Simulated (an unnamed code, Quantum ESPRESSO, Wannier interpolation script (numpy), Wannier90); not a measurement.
# Do two codes agree on the Hall response of 2H RuCl2 monolayer?, part 2 of 2

The same cell of 2H RuCl2 monolayer goes through two programs. Which numbers are robust?

unnamed code, and Quantum ESPRESSO with Wannier90; PBE with U = 2 eV on Ru, plane waves, spinors with spin–orbit coupling; Wannier interpolation.

So far. Step 7 (Berry-phase sums): On the meshes from coarse to fine the spin Hall component z:xy at 300 K reads -0.014, -0.015 and -0.015 (hbar/e) e²/h. The value is small. Step 8 (Self-consistent run, Quantum ESPRESSO): The run ends ferromagnetic, in the typed pattern.

## 10. The interface to Wannier90

Overlaps between neighbouring points give spreads and the position operator; the spin matrices serve the spin current.

Input file pw2wan.in:

```
&inputpp
  outdir = './tmp', prefix = 'w', seedname = 'w'
  write_mmn = .true., write_amn = .true., write_spn = .true., spn_formatted = .true.
/
```

Command:

```sh
$ OMP_NUM_THREADS=1 mpirun -n 4 pw2wannier90.x -in pw2wan.in > pw2wannier90.out
```

Hardware: 4 MPI ranks of Arm Neoverse V1, shared host.

## 11. Wannier90

The subspace is chosen for smoothness across the zone with the frozen states kept; with no localisation steps the functions are the projections of the trial orbitals on that subspace.

Input file w.win:

```
num_wann = 28
num_bands = 94
exclude_bands = 1-8
dis_win_max = 19.31
dis_froz_max = 1.91
dis_num_iter = 100
dis_conv_tol = 1e-7
dis_mix_ratio = 0.8
num_iter = 0
conv_tol = 1e-6
conv_window = 4
num_print_cycles = 50
guiding_centres = true
spinors = true
spn_formatted = true
write_u_matrices = true
begin projections
f=-0.000000,-0.000000,0.500000:s;d
f=0.333333,0.666667,0.599891:s;p
f=0.333333,0.666667,0.400109:s;p
end projections
begin unit_cell_cart
ang
 3.56775563 0.00000000 0.00000000
 -1.78387782 3.08976701 -0.00000000
 0.00000000 0.00000000 16.21000000
end unit_cell_cart
begin atoms_frac
Ru -0.00000000 -0.00000000 0.50000000
Cl 0.33333333 0.66666667 0.59989064
Cl 0.33333333 0.66666667 0.40010936
end atoms_frac
mp_grid = 5 5 1
begin kpoints
 0.0000000000 0.0000000000 0.0000000000
 0.0000000000 0.2000000000 0.0000000000
 0.0000000000 0.4000000000 0.0000000000
 ... (the rest of the uniform mesh)
end kpoints
```

Command:

```sh
$ OMP_NUM_THREADS=1 mpirun -n 4 wannier90.x w > wannier90.out
```

Numbers from this step:

```
gauge-invariant spread : 26.06 Å²
diagonal spread        : 0.02179 Å²
off-diagonal spread    : 7.222 Å²
total spread           : 33.30 Å²
```

Interpolated by postw90 (geninterp) along a path through the zone, the model misses the run's bands near the Fermi energy by 4.6 meV r.m.s. (19 meV at most).

## 12. Berry-phase sums

The same sums are made on Wannier90's model.

A script takes Wannier90's subspace and gauge as they are, with no iterations of its own, and reads the exact spin matrices. Pairs of states closer than 0.02 eV are damped in the spin and orbital sums (the key broadening serves the optics alone). Meshes are rounded to multiples of the Wannier mesh, and the results are averaged over the point group, which imposes its zeros and equalities. The cell holds 16.2 Å along the normal, vacuum included. Logs give S/cm of that cell; tables and results give the sheet's conductance, and components with a current or field along the normal have no meaning. The axis is that of the majority spin, which the programs print as a positive magnetization.

Input file berry.in:

```
seed = w
model = wannier90
reduce_mesh = true
fermi_energy = -1.41883
temperature = 300
threads = 4
moments = 0.000 -0.000 2.980  -0.000 0.000 0.264  0.000 -0.000 0.264
meshes = 55 55 1  115 115 1  170 170 1
outer_window = -17.24 19.31
frozen_window = -17.24 1.91
broadening = 0.2
plane = -0.5 -0.5 -0.0  1 0 0  0 1 0
plane_points = 61
```

Command:

```sh
$ python berry.py berry.in
```

The job ended after 7.7 s (4 threads; peak memory 0.19 GiB; 20 s of CPU time).

The model follows the run's bands within 1.84 eV of the Fermi energy to 4.6 meV r.m.s. and 19 meV at worst, inside the 50 and 400 meV that were set as limits.

On the meshes from coarse to fine the Hall conductance at 300 K reads 0.000, 0.000 and 0.000 e²/h. The value is small.

On the meshes from coarse to fine the spin Hall component z:xy at 300 K reads -0.014, -0.014 and -0.014 (hbar/e) e²/h. The value is small.

## 13. Side by side

Potentials: norm-conserving in the unnamed code, norm-conserving in Quantum ESPRESSO (the same PseudoDojo files). Cutoffs 910 and 966 eV, self-consistent meshes 7×7×1 and 7×7×1, smearing 0.05 and 0.05 eV. U acts on each program's own orbitals.

| quantity | unnamed code | Quantum ESPRESSO |
| --- | --- | --- |
| Hall conductivity, xy (e²/h) | -0.001 | 0 |
| Nernst conductivity, xy (nA/K) | 0 | 0.007 |
| spin Hall conductivity ((hbar/e) e²/h) | -0.015 | -0.014 |
| miss along the path near the Fermi energy, r.m.s. (eV) | 0.004394 | 0.0046 |

The runs together. Table of anomalous Hall conductivity by shift of the Fermi energy, zero at the neutral filling:

| shift of the Fermi energy (eV) | unnamed code (e²/h) | Quantum ESPRESSO (e²/h) |
| --- | --- | --- |
| -1.50 | -0.202 | -0.141 |
| -1.35 | 0.033 | 0.05 |
| -1.20 | -0.152 | -0.305 |
| -1.05 | -1.51 | -1.82 |
| -0.95 | -2.38 | -2.43 |
| -0.80 | -2.56 | -2.55 |
| -0.65 | -1.30 | -0.937 |
| -0.50 | -0.464 | -0.551 |
| -0.35 | -0.85 | -0.591 |
| -0.20 | -0.056 | -0.029 |
| -0.05 | -0.002 | 0 |
| 0.00 | -0.001 | 0 |
| 0.05 | -0.002 | -0.002 |
| 0.20 | -0.052 | -0.119 |
| 0.35 | -0.203 | -0.223 |
| 0.50 | -0.159 | -0.149 |
| 0.65 | -0.097 | -0.09 |
| 0.80 | -0.057 | -0.053 |
| 0.95 | -0.099 | -0.187 |
| 1.05 | -0.599 | -0.804 |
| 1.20 | -0.931 | -0.811 |
| 1.35 | -0.111 | -0.017 |
| 1.50 | 0.066 | 0.076 |

## 14. Results

- Hall conductivity, xy, the unnamed code: -0.001 e²/h
- Hall conductivity, xy, Quantum ESPRESSO: 0 e²/h
- spin Hall conductivity, the unnamed code: -0.015 (hbar/e) e²/h
- spin Hall conductivity, Quantum ESPRESSO: -0.014 (hbar/e) e²/h
- direct gap between filled and empty bands: open
- Chern numbers of the planes: 0

**Reading.** At the Fermi energy the Hall values are small in both programs, -0.001 and 0. All planes carry Chern number 0, so the filled bands give no quantised Hall current. At the Fermi energy the spin Hall values are small in both programs, -0.015 and -0.014. Both models are summed by one script on like meshes, so this tests the states and the Wannier functions, not the sum. The spin operators differ too: projected for the unnamed code, exact for Quantum ESPRESSO. The self-consistent runs give net moments of 3.93 and 3.94 μB a cell. In the results only the spin Hall component with the spin along the moments is given; where spin–orbit splittings are small, it also hangs on the damping of close pairs (0.02 eV here). Only the intrinsic part is computed; wherever there are carriers, scattering adds side-jump and skew parts of either sign. The typed magnetic state was kept; it was not shown to be the lowest, and a real sample may order otherwise.

[Logs and program files are shortened in this print: banners, set-up blocks, solver, clock and traceback lines can be left out without a mark of their own.]

[Logs are printed without paths, hosts, clocks, repeated set-up lines and the standing remarks that a program may print on its own settings, such as how far it seeks lower states.]

[Hosts, paths, dates, database ids (printed as entryN), source tags and the programs' standing remarks are cut or masked in the printed files.]

[Where a cell is said to come from a database of computed structures, the database is the Materials Project.]

[Lattice constants of own cells that a recipe calls measured were typed without a cited source.]

[This study's Quantum ESPRESSO runs used version 7.5.]
